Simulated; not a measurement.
Computed results, one entry a study.

## Nb in Ag(111), 2x2: scattering by a point defect

The cell holds 44 atoms: 43 Ag and 1 Nb. Its edges and angles: a = 5.779 Å, b = 5.779 Å, c = 26.004 Å, α = 86.8°, β = 93.2°, γ = 120.0°. It derives from Ag. Regions: lead, 24 atoms (24 Ag); scattering region, 20 atoms (19 Ag and 1 Nb). The structure is stacked along c, and the current runs across the ab planes.

* method: plane-wave DFT, PBE, PAW files; ballistic transport by layer matching (Landauer), zero bias; PAW set soft_1 (and 1 further level or step)
* program: unnamed code
* settings of one run: cutoff 420 eV, 4×4×1 k-mesh, Fermi-Dirac occupations, smearing width 0.1 eV, face Ag(111), defect Nb, site substitutional, lateral cell 2x2, PAW set soft 1
* cost: 1 run, 3.4 min in all on 4 threads of Intel Xeon Platinum 8375C at 2.90GHz (Ice Lake), shared host (the runs of this entry)
* share of channels that pass, rigid: 0.399
* area resistance, rigid: 1.75 fΩ m²
* resistivity per at.% from the area resistance, times 3/4, rigid: 22.3 µΩ cm

The plane of defects adds 1.8 fΩ m². Scaled to one atomic per cent that is 30 µΩ cm as it stands and 22 with the factor 3/4 for isotropic scattering on a spherical Fermi surface; with the reflection in place of the resistance taken as linear in the density it would be 8.9. These are rough estimates of the dilute value, not bounds. One Nb in each 2x2 cell reflects 60 % of the lead's channels.

[Hosts, paths, dates, database ids (printed as entryN), source tags and the programs' standing remarks are cut or masked in the printed files.]
